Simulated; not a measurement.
# Quasiparticle gap of ZnIF (1T monolayer (Janus))

Aim: the quasiparticle gap of ZnIF (1T monolayer (Janus)), starting from PBE.

Main program and level: unnamed code; PBE, then G0W0 on it, plane waves, PAW.

## 1. Starting point

The cell holds 3 atoms: 1 Zn, 1 F and 1 I. Its edges and angles: a = 3.114 Å, b = 3.114 Å, c = 32.300 Å, α = 90.0°, β = 90.0°, γ = 120.0°. Vacuum lies along c.

Structure file:

```cif
data_structure
_symmetry_space_group_name_H-M 'P 1'
_symmetry_Int_Tables_number 1
_cell_length_a 3.1143
_cell_length_b 3.1143
_cell_length_c 32.3000
_cell_angle_alpha 90.000
_cell_angle_beta 90.000
_cell_angle_gamma 120.000
_cell_volume 271.31
loop_
_atom_site_label
_atom_site_type_symbol
_atom_site_fract_x
_atom_site_fract_y
_atom_site_fract_z
_atom_site_occupancy
Zn1 Zn 0.00000 0.00000 0.50000 1
F2 F 0.33333 0.66667 0.53918 1
I3 I 0.66667 0.33333 0.46082 1
```

The start is a generated structure, not a measured one. Spin-orbit coupling is left out unless a step names it. The default PAW set here is soft_2. Its files were made with PBE. The Coulomb interaction is cut off across the vacuum.

## 2. Relaxing the structure

A relaxation at this level of theory: leftover forces would pass straight into the levels.

This step: DFT, PBE, plane waves, PAW.

The input, input.yaml:

```yaml
crystal:
  lattice:
    - [3.11431418, 0.0, 0.0]
    - [-1.55715709, 2.6970751952, 0.0]
    - [0.0, 0.0, 32.3]
  atoms:
    - { symbol: Zn, position: [0.0, 0.0, 0.5] }
    - { symbol: F, position: [0.3333333333, 0.6666666667, 0.5391784608] }
    - { symbol: I, position: [0.6666666667, 0.3333333333, 0.4608215392] }
  periodic: [true, true, false]
kpoints:
  mp_grid: { grid: [9, 9, 1] }
hamiltonian:
  xc: pbe
scf:
  occupations: { method: fermi_dirac, width: 0.02 }
relax:
  f_tol: 0.01
  max_steps: 100
  cell: {}
```

The run is started by

```sh
dft run input.yaml --threads 4 --pin off --max-ram 13824MiB --backend cpu --events-out ev --progress --plain --runs-dir out
```

Numbers of over 12 decimals in the logs are rounded to 6 here.

The log of the run:

```text
Engine: dft, aarch64-unknown-linux-gnu
Pseudopotentials: kind: paw
Pseudopotential: Zn, paw, valence charge 12, recommended cutoff 420 eV (normal), Zn.paw
Pseudopotential: F, paw, valence charge 7, recommended cutoff 420 eV (normal), F.paw
Pseudopotential: I, paw, valence charge 17, recommended cutoff 420 eV (normal), I.paw
Functional definition: PBE
  parameter kappa = 0.804
  parameter beta = 0.066725
  exchange = pbe_x(kappa = kappa, mu = beta*pi^2/3)
  correlation = pbe_c(beta = beta)
Crystal: 3 atoms, lattice volume = 271.305 Å³
Basis set: ecut = 420 eV, 5255 PW (Γ), exchange–correlation on 48×48×432 points (8 copies of the dense FFT grid, shifted against one another)
Bands: 22, of which v1, the nominal top of the filled ones, is band 18 counted from 1 (17 counted from 0)
Symmetry: 6 space group operations
Space group: P3m1 (ITA 156), of the structure as read, at distance tolerance 6.5e-5 Å
k-points: 12 of 81 (time reversal used)
Non-local potential: Zn, projectors of the file, l = 0: 2, l = 1: 2, l = 2: 3, l = 3: 1
Non-local potential: F, projectors of the file, l = 0: 2, l = 1: 2, l = 2: 1
Non-local potential: I, projectors of the file, l = 0: 2, l = 1: 2, l = 2: 2, l = 3: 2
PAW form: soft (Blöchl's): semilocal exchange-correlation on the pseudo side does not see the compensation charge
PAW one-centre angular grid: Zn, 590 points (default); XC on 64 Gauss nodes
PAW one-centre angular grid: F, 110 points (default); XC on 64 Gauss nodes
PAW one-centre angular grid: I, 590 points (default); XC on 64 Gauss nodes
Initial density: superposition of atomic densities (neutral atoms: chi_scale 0, normalization atom), corrected by the library's trained network
Initial wavefunctions: pseudopotential atomic-orbital guess
Functional: x = pbe(κ = 0.804, μ = 0.219515), c = pbe(β = 0.066725)
SCF iter   1: F=—  HF=-11635.654296 eV  |F-HF|=—  |Δ(HF+E_count)|=         —  Δρ=3.69e-3  dr2=1.34e-1  ethr=1.77e-3  ⟨swp⟩=20.8  Hψ=2985  notcnv=0
preconditioner: auto → Resta (q_TF=auto, 1.948 Å⁻¹)  ε∞=1.8  [insulator: Δε(μ)=1.154 eV  Ē_g=13.140 eV  σ=0.020 eV  W_gap=1.00  n_scr=20 (ndim 8)  ℏωp=11.5 eV  f_vac=0.815  D(μ)=0.00/eV (n_scr^D=0)  ε∞_Penn≈1.8  vacuum switching on, ρ_ref=1.3e-2 e/Å³]
SCF iter   2: F=—  HF=-11635.643743 eV  |F-HF|=—  |Δ(HF+E_count)|=   1.06e-2  Δρ=3.72e-3  dr2=8.72e-2  ethr=3.74e-4  ⟨swp⟩=5.8  Hψ=834  notcnv=0
SCF iter   3: F=—  HF=-11635.629968 eV  |F-HF|=—  |Δ(HF+E_count)|=   1.38e-2  Δρ=9.69e-4  dr2=5.87e-3  ethr=2.42e-4  ⟨swp⟩=5.8  Hψ=618  notcnv=0
SCF iter   4: F=—  HF=-11635.630147 eV  |F-HF|=—  |Δ(HF+E_count)|=   1.78e-4  Δρ=5.83e-4  dr2=1.10e-3  ethr=1.63e-5  ⟨swp⟩=4.2  Hψ=758  notcnv=0
SCF iter   5: F=—  HF=-11635.630148 eV  |F-HF|=—  |Δ(HF+E_count)|=   1.37e-6  Δρ=2.37e-4  dr2=8.23e-5  ethr=3.06e-6  ⟨swp⟩=3.6  Hψ=641  notcnv=0
SCF iter   6: F=—  HF=-11635.630134 eV  |F-HF|=—  |Δ(HF+E_count)|=   1.39e-5  Δρ=1.15e-4  dr2=2.99e-5  ethr=2.29e-7  ⟨swp⟩=3.8  Hψ=689  notcnv=0
SCF iter   7: F=—  HF=-11635.630130 eV  |F-HF|=—  |Δ(HF+E_count)|=   3.54e-6  Δρ=2.47e-5  dr2=1.48e-6  ethr=8.31e-8  ⟨swp⟩=3.6  Hψ=545  notcnv=0
SCF iter   8: F=—  HF=-11635.630131 eV  |F-HF|=—  |Δ(HF+E_count)|=   8.29e-7  Δρ=1.57e-5  dr2=4.16e-7  ethr=4.10e-9  ⟨swp⟩=3.7  Hψ=670  notcnv=0
SCF iter   9: F=-11635.630132 eV  HF=-11635.630132 eV  |F-HF|=1.90e-8  |Δ(HF+E_count)|=   2.95e-7  Δρ=3.55e-6  dr2=3.11e-8  ethr=2.78e-10  ⟨swp⟩=5.9  Hψ=1600  notcnv=0
SCF 1 converged in 9 iterations: F = -11635.630132 eV  dr2 = 3.11e-8
  greatest PAW one-centre occupation: 0.999 electrons in one spin orbital (limit 2), on the I atom at site 2 (counted from 0), in its partial waves of l = 2
relax step   1: F+E_penalty+E_count = -11635.63013161 eV  Δ(F+E_penalty+E_count) = +0.000e0 eV  max|allowed force component| = 1.067e1 eV/Å  Δτ_max = 0.0000 Å  P = +45.319 N/m  Ω = 271.305 Å³  fix = [c, alpha, beta]  reactions: c +0.000 N/m  (9 SCF iters, dr2 threshold 1.00e-7 eV, accepted)
[... from here on, the SCF cycles and remarks between the steps are left out ...]
relax step   2: F+E_penalty+E_count = -11639.30206544 eV  Δ(F+E_penalty+E_count) = -3.672e0 eV  max|allowed force component| = 3.259e0 eV/Å  Δτ_max = 0.1757 Å  P = +18.072 N/m  Ω = 298.383 Å³  energy of the carried Pulay correction = -1.087e-2 eV  fix = [c, alpha, beta]  reactions: c +0.000 N/m  (10 SCF iters, dr2 threshold 3.00e-7 eV, accepted)
relax step   3: F+E_penalty+E_count = -11640.16446565 eV  Δ(F+E_penalty+E_count) = -8.624e-1 eV  max|allowed force component| = 1.428e0 eV/Å  Δτ_max = 0.0833 Å  P = +8.801 N/m  Ω = 327.009 Å³  energy of the carried Pulay correction = -2.130e-2 eV  fix = [c, alpha, beta]  reactions: c +0.000 N/m  (8 SCF iters, dr2 threshold 3.00e-7 eV, accepted)
relax step   4: F+E_penalty+E_count = -11640.47416623 eV  Δ(F+E_penalty+E_count) = -3.097e-1 eV  max|allowed force component| = 4.247e-1 eV/Å  Δτ_max = 0.0541 Å  P = +1.846 N/m  Ω = 353.866 Å³  energy of the carried Pulay correction = -3.022e-2 eV  fix = [c, alpha, beta]  reactions: c +0.000 N/m  (8 SCF iters, dr2 threshold 3.00e-7 eV, accepted)
relax step   5: F+E_penalty+E_count = -11640.49293825 eV  Δ(F+E_penalty+E_count) = -1.877e-2 eV  max|allowed force component| = 9.720e-2 eV/Å  Δτ_max = 0.0237 Å  P = +0.220 N/m  Ω = 359.626 Å³  energy of the carried Pulay correction = -3.204e-2 eV  fix = [c, alpha, beta]  reactions: c +0.000 N/m  (7 SCF iters, dr2 threshold 3.00e-7 eV, accepted)
relax step   6: F+E_penalty+E_count = -11640.49379279 eV  Δ(F+E_penalty+E_count) = -8.545e-4 eV  max|allowed force component| = 9.713e-3 eV/Å  Δτ_max = 0.0106 Å  P = +0.005 N/m  Ω = 359.963 Å³  energy of the carried Pulay correction = -3.214e-2 eV  fix = [c, alpha, beta]  reactions: c +0.000 N/m  (5 SCF iters, dr2 threshold 3.00e-7 eV, accepted)
relax step   7: F+E_penalty+E_count = -11640.70291587 eV  Δ(F+E_penalty+E_count) = -2.091e-1 eV  max|allowed force component| = 2.457e-2 eV/Å  Δτ_max = 0.0000 Å  P = +3.034 N/m  Ω = 359.963 Å³  fix = [c, alpha, beta]  reactions: c +0.000 N/m  stress off target by 3.03e0 N/m on what of the cell is left free  SCF on the basis re-selected at this cell (its energy is not comparable with the rows above)  (10 SCF iters)
relax step   8: F+E_penalty+E_count = -11640.74715152 eV  Δ(F+E_penalty+E_count) = -4.424e-2 eV  max|allowed force component| = 6.384e-1 eV/Å  Δτ_max = 0.0603 Å  P = +1.102 N/m  Ω = 380.532 Å³  energy of the carried Pulay correction = -6.737e-3 eV  fix = [c, alpha, beta]  reactions: c +0.000 N/m  (9 SCF iters, dr2 threshold 3.00e-7 eV, accepted)
relax step   9: F+E_penalty+E_count = -11640.78081126 eV  Δ(F+E_penalty+E_count) = -3.366e-2 eV  max|allowed force component| = 9.645e-2 eV/Å  Δτ_max = 0.0557 Å  P = +0.246 N/m  Ω = 390.221 Å³  energy of the carried Pulay correction = -1.107e-2 eV  fix = [c, alpha, beta]  reactions: c +0.000 N/m  (8 SCF iters, dr2 threshold 3.00e-7 eV, accepted)
relax step  10: F+E_penalty+E_count = -11640.78072918 eV  Δ(F+E_penalty+E_count) = +8.209e-5 eV  max|allowed force component| = 5.223e-3 eV/Å  Δτ_max = 0.0104 Å  P = +0.028 N/m  Ω = 392.897 Å³  energy of the carried Pulay correction = -1.242e-2 eV  fix = [c, alpha, beta]  reactions: c +0.000 N/m  (6 SCF iters, dr2 threshold 3.00e-7 eV, accepted)
relax step  11: F+E_penalty+E_count = -11640.79515309 eV  Δ(F+E_penalty+E_count) = -1.442e-2 eV  max|allowed force component| = 4.307e-3 eV/Å  Δτ_max = 0.0000 Å  P = +0.108 N/m  Ω = 392.897 Å³  fix = [c, alpha, beta]  reactions: c +0.000 N/m  stress off target by 1.08e-1 N/m on what of the cell is left free  SCF on the basis re-selected at this cell (its energy is not comparable with the rows above)  (10 SCF iters)
relax step  12: F+E_penalty+E_count = -11640.79501118 eV  Δ(F+E_penalty+E_count) = +1.419e-4 eV  max|allowed force component| = 2.064e-3 eV/Å  Δτ_max = 0.0021 Å  P = +0.017 N/m  Ω = 394.120 Å³  energy of the carried Pulay correction = -2.911e-4 eV  fix = [c, alpha, beta]  reactions: c +0.000 N/m  (6 SCF iters, dr2 threshold 1.86e-8 eV, accepted)
relax step  13: F+E_penalty+E_count = -11640.79533336 eV  Δ(F+E_penalty+E_count) = -3.222e-4 eV  max|allowed force component| = 2.093e-3 eV/Å  Δτ_max = 0.0000 Å  P = +0.019 N/m  Ω = 394.120 Å³  fix = [c, alpha, beta]  reactions: c +0.000 N/m  stress off target by 1.86e-2 N/m on what of the cell is left free  SCF on the basis re-selected at this cell (its energy is not comparable with the rows above)  (8 SCF iters)
basis re-selected at this cell: Δ(F+E_penalty+E_count) = -3.222e-4 eV, ΔP = +0.001 N/m vs the last step (what re-selecting the basis moved, of the pressure what is left beyond the Pulay correction that the steps carried, after the strain that the cell walked since its last selection, with what the two solves' SCF thresholds leave and, on support functions, any second-order correction that the steps lacked; it is no m [...]
SCF converged after 8 iterations
Free energy (F): -11640.795333 eV
Harris-Foulkes:  -11640.795333 eV  (|F-HF|=3.84e-8)
Internal energy: -11640.795333 eV  (E = F + TS)
E sigma→0 (E₀):  -11640.795333 eV
Fermi energy:    -4.753664 eV
--- Per-component energies (eV) ---
  E_band       = -816.474896
  E_kinetic    = 524.235676
  E_local      = -69145.433058  (includes V_loc(G=0)·N_el)
  E_nonlocal   = 602.311804
  E_hartree    = 34185.599666
  E_xc         = -342.746019
  E_vxc        = -279.826062  (∫ρ·V_xc dr)
  E_paw        = -6849.984853  (= ΣΔE_a)
  E_vpaw       = -888.964550  (= ΣTr[D̂ρ^β])
  E_aug_tail   = 0.001722  (compensation charges beyond the density's cutoff)
  E_ewald      = 29385.219727
  E_smearing   = -0.000000  (= −TS)
  E_closure    = 0.000000  (closes the sum)
  Σ components = -11640.795333   (vs F -11640.795333, Δ=0.00e0)
--- Forces (eV/Å), atoms counted from 1 ---
  atom   1  Zn     0.00000000    -0.00000000    -0.00099861
  atom   2  F     -0.00000000     0.00000000    -0.00109390
  atom   3  I      0.00000000    -0.00000000     0.00209277
  max |Σ_I F_I| component: 2.59e-7 eV/Å
--- 2D stress c σ (N/m, compression-positive) ---
        0.018594      -0.000000      -0.000000
       -0.000000       0.018594      -0.000000
       -0.000000      -0.000000       0.000000
  P = ½ c Tr σ = 0.0186 N/m
--- Relaxed structure (10 steps of the walk, 10 accepted, 3 SCFs on fresh bases) ---
  F+E_penalty+E_count = -11640.79533336 eV   max|allowed force component| = 2.093e-3 eV/Å   (the final SCF, on the basis selected at the relaxed cell)
  cell:  # Å, volume = 394.1200 Å³
    - [3.753597, 0, 0]
    - [-1.876799, 3.250711, 0]
    - [0, 0, 32.3]
  atoms:
    - { symbol: Zn, position: [6.90797401597833e-18, 0, 0.508999] }
    - { symbol: F, position: [0.333333, 0.666667, 0.534277] }
    - { symbol: I, position: [0.666667, 0.333333, 0.456724] }
```

It took 44 s on 4 threads of Arm Neoverse V1, shared host; peak memory 0.65 GiB; 2.7 min of CPU time.

Step by step:

```
step  energy less that of the first step (eV)  largest force component (eV/Å)  volume (Å³)
   1                                   0.0000                         10.6716       271.31
   2                                  -3.6719                          3.2594       298.38
   3                                  -4.5343                          1.4276       327.01
   4                                  -4.8440                          0.4247       353.87
   5                                  -4.8628                          0.0972       359.63
   6                                  -4.8637                          0.0097       359.96
  7*                                  -5.0728                          0.0246       359.96
   8                                  -5.1170                          0.6384       380.53
   9                                  -5.1507                          0.0964       390.22
  10                                  -5.1506                          0.0052       392.90
 11*                                  -5.1650                          0.0043       392.90
  12                                  -5.1649                          0.0021       394.12
 13*                                  -5.1652                          0.0021       394.12
```

Relaxation steps marked * repeat the geometry before them on a plane-wave basis chosen anew for their cell, so energy and pressure can jump there.

Forces are held to the 6 operations that the run works with; a distortion that breaks them can't arise in this run.

```
cell as run  before  after   change
      a (Å)   3.114  3.754  +20.5 %
      b (Å)   3.114  3.754  +20.5 %
```

The atoms that moved most (Å, along periodic axes as changes of fractional coordinates times the final cell, across vacuum about the mean position):

```
atom     dx     dy      dz  length
 Zn1  0.000  0.000   0.291   0.291
  F2  0.000  0.000  -0.158   0.158
  I3  0.000  0.000  -0.132   0.132
```

Final coordinates:

```xyz
3
Lattice="3.7536 0.0000 0.0000 -1.8768 3.2507 0.0000 0.0000 0.0000 32.3000" Properties=species:S:1:pos:R:3
Zn    0.0000    0.0000   16.4407
F     0.0000    2.1671   17.2572
I     1.8768    1.0836   14.7522
```

## 3. Bands along the symmetry lines

Levels along a band path, at the cheap level, show where the edges lie and whether the meshes to come will hold them.

The cell differs from the one that the last finished run ended in (c 32.300 → 28.200 Å).

The input, input.yaml:

```yaml
crystal:
  lattice:
    - [3.7535973276, 0.0, 0.0]
    - [-1.8767986638, 3.2507106413, 0.0]
    - [0.0, 0.0, 28.2]
  atoms:
    - { symbol: Zn, position: [0.0, 0.0, 0.5154609544] }
    - { symbol: F, position: [0.3333333333, 0.6666666667, 0.5444144043] }
    - { symbol: I, position: [0.6666666667, 0.3333333333, 0.4555855957] }
  periodic: [true, true, false]
kpoints:
  mp_grid: { grid: [6, 6, 1] }
  band_path:
    path:
      - [0, 0, 0]
      - [0.5, 0, 0]
      - [0.3333333333333, 0.3333333333333, 0]
      - [0, 0, 0]
    npoints: 10
hamiltonian:
  xc: pbe
scf:
  occupations: { method: fermi_dirac, width: 0.02 }
  n_extra_bands: 5
output:
  eigenvalues: true
  forces: true
  stress: true
  write_density: true
  write_potential: true
  elf: true
  volumetric_format: npy
```

The log of the run:

```text
[...]
Crystal: 3 atoms, lattice volume = 344.092 Å³
Basis set: ecut = 420 eV, 6779 PW (Γ), exchange–correlation on 54×54×384 points (8 copies of the dense FFT grid, shifted against one another)
Bands: 23, of which v1, the nominal top of the filled ones, is band 18 counted from 1 (17 counted from 0)
Symmetry: 6 space group operations
[...]
k-points: 7 of 36 (time reversal used)
[...]
SCF iter   1: F=—  HF=-11640.791332 eV  |F-HF|=—  |Δ(HF+E_count)|=         —  Δρ=1.46e-3  dr2=1.39e-2  ethr=1.77e-3  ⟨swp⟩=18.1  Hψ=1380  notcnv=0
[...]
SCF iter   9: F=-11640.791464 eV  HF=-11640.791464 eV  |F-HF|=1.98e-8  |Δ(HF+E_count)|=   1.22e-7  Δρ=2.15e-6  dr2=1.24e-8  ethr=2.78e-10  ⟨swp⟩=26.1  Hψ=1727  notcnv=0
SCF 1 converged in 9 iterations: F = -11640.791464 eV  dr2 = 1.24e-8
[...]
NSCF: frozen V_eff on 31 k-points
WARN: The output density's exchange-correlation potential varies sharply where the density is thin. Do not read a vacuum level from v_tot or v_xc, or from such a field of the output density. On a cell that repeats whose density bears no net charge and no dipole along the vacuum's axis use v_es (v_loc + v_h of the components); under efield.dipole_correction with no amplitude use v_es + v_field, which holds any externa [...]
SCF converged after 9 iterations
Free energy (F): -11640.791464 eV
[...]
Internal energy: -11640.791464 eV  (E = F + TS)
E sigma→0 (E₀):  -11640.791464 eV
Fermi energy:    -4.750674 eV
[...]
--- Forces (eV/Å), atoms counted from 1 ---
  atom   1  Zn     0.00000000    -0.00000000    -0.00338094
  atom   2  F      0.00000000     0.00000000    -0.00118200
  atom   3  I     -0.00000000    -0.00000000     0.00458394
  max |Σ_I F_I| component: 2.10e-5 eV/Å
--- 2D stress c σ (N/m, compression-positive) ---
        0.049272       0.000000       0.000000
        0.000000       0.049272       0.000000
        0.000000       0.000000       0.000000
  P = ½ c Tr σ = 0.0493 N/m
--- Band table (eV; the first three rows and the last of 7) ---
  k-point 0: bands = [... 14 lower, -9.0311, -8.2419, -5.4643, -5.4643, -4.0509, -0.8306 (-0.8318°), -0.3044 (-0.3265°), 0.2656, ... 1 higher]
  k-point 1: bands = [... 14 lower, -9.1424, -8.0590, -6.8889, -5.7595, -3.5329, -0.4591 (-0.4602°), -0.2008 (-0.2026°), 0.6035, ... 1 higher]
  k-point 2: bands = [... 14 lower, -9.3867, -8.4667, -7.5610, -6.2290, -3.1610, -0.8735, 0.3623 (0.3622°), 1.2496, ... 1 higher]
  k-point 6: bands = [... 14 lower, -9.4692, -8.9775, -7.9892, -6.9619, -2.8354, 0.0993, 1.1781, 1.5633, ... 1 higher]
  ° read free of the cell's end (the report's vacuum.weakly_bound_levels)
```

The job ended after 5.9 s (4 threads; peak memory 0.62 GiB).

Numbers from this step:

| Quantity | Value |
| --- | --- |
| filled bands | 18 |
| gap | 1.413 eV |
| valence top at | Γ |
| conduction bottom at | Γ |
| least direct gap | 1.413 eV |
| cell height | 28.20 Å |
| thickness between outer atoms | 2.505 Å |
| ionisation potential (top face) | 5.739 eV |
| electron affinity (top face) | 4.325 eV |

The gap is direct, at Γ.

The electronic bands at the labelled points (eV, zero at the top of the highest nominally filled band):

```
  point  band 15  band 16  band 17  band 18  band 19  band 20  band 21  band 22
      Γ    -3.57    -2.78     0.00     0.00     1.41     4.63     5.16     5.73
halfway    -3.80    -2.51    -2.24    -0.55     2.26     4.68     5.53     6.49
      M    -4.06    -3.26    -1.76    -0.96     1.93     5.09     5.87     6.83
halfway    -4.18    -3.29    -1.89    -1.61     2.34     5.90     6.32     6.84
      K    -4.00    -3.51    -2.52    -1.50     2.63     5.56     6.64     7.03
halfway    -3.93    -2.61    -2.17    -1.09     2.44     5.04     5.79     6.76
      Γ    -3.57    -2.78     0.00     0.00     1.41     4.63     5.16     5.73
```

Electrostatic potential energy in the ca plane at fractional y = 0.000, with atoms of Zn within 0.2 Å of it. With pseudopotentials it is smooth inside the atoms' cores, unlike the true potential.

Values in eV, 6 rows by 16 columns, each cell a mean:
```
  0   0   0   0   0   0  -1  -3 -23 -25  -4   0   0   0   0   0
  0   0   0   0   0  -1  -2  -5  -8  -9  -1   0   0   0   0   0
  0   0   0   0   0  -1  -5 -11  -4  -2   0   0   0   0   0   0
  0   0   0   0   0  -1  -4  -9  -4  -2   0   0   0   0   0   0
  0   0   0   0   0   0  -2  -4 -13 -14  -2   0   0   0   0   0
  0   0   0   0   0   0  -1  -3 -25 -26  -4   0   0   0   0   0
```
Columns run along c (16.0 Å, from fractional 0.20 to 0.77 of the cell; values clipped at the 3rd and 97th percentile), rows up along a (3.8 Å). Atoms in or near the plane, at fractional coordinates: Zn at (0.52, 0.00).

Valence density in the ca plane at fractional y = 0.000, with atoms of Zn within 0.2 Å of it. It is the smooth field of the valence electrons, not physical close to the nuclei.

Values in e/Å³, 6 rows by 16 columns, each cell a mean:
```
 0  0  0  0  0  0  0  6  2  0  0  0  0  0  0  0
 0  0  0  0  0  0  0  0  0  0  0  0  0  0  0  0
 0  0  0  0  0  0  0  0  0  0  0  0  0  0  0  0
 0  0  0  0  0  0  0  0  0  0  0  0  0  0  0  0
 0  0  0  0  0  0  0  1  0  0  0  0  0  0  0  0
 0  0  0  0  0  0  0 12  4  0  0  0  0  0  0  0
```
Columns run along c (16.0 Å, from fractional 0.25 to 0.81 of the cell), rows up along a (3.8 Å). Atoms in or near the plane, at fractional coordinates: Zn at (0.52, 0.00).

(Continued in part 2 of 2.)

[Paths, hosts, dates, memory and timing lines, banners, echoed tables and standing remarks are left out of the program output.]

[Logs are printed without paths, hosts, clocks, repeated set-up lines and the standing remarks that a program may print on its own settings, such as how far it seeks lower states.]

[Runs of the session that timed out or met a known fault of the program may be left out.]

[Cells called generated may have been cut or substituted from an entry of the Crystallography Open Database or the Materials Project.]

[Hosts, paths, dates, database ids (printed as entryN), source tags and the programs' standing remarks are cut or masked in the printed files.]
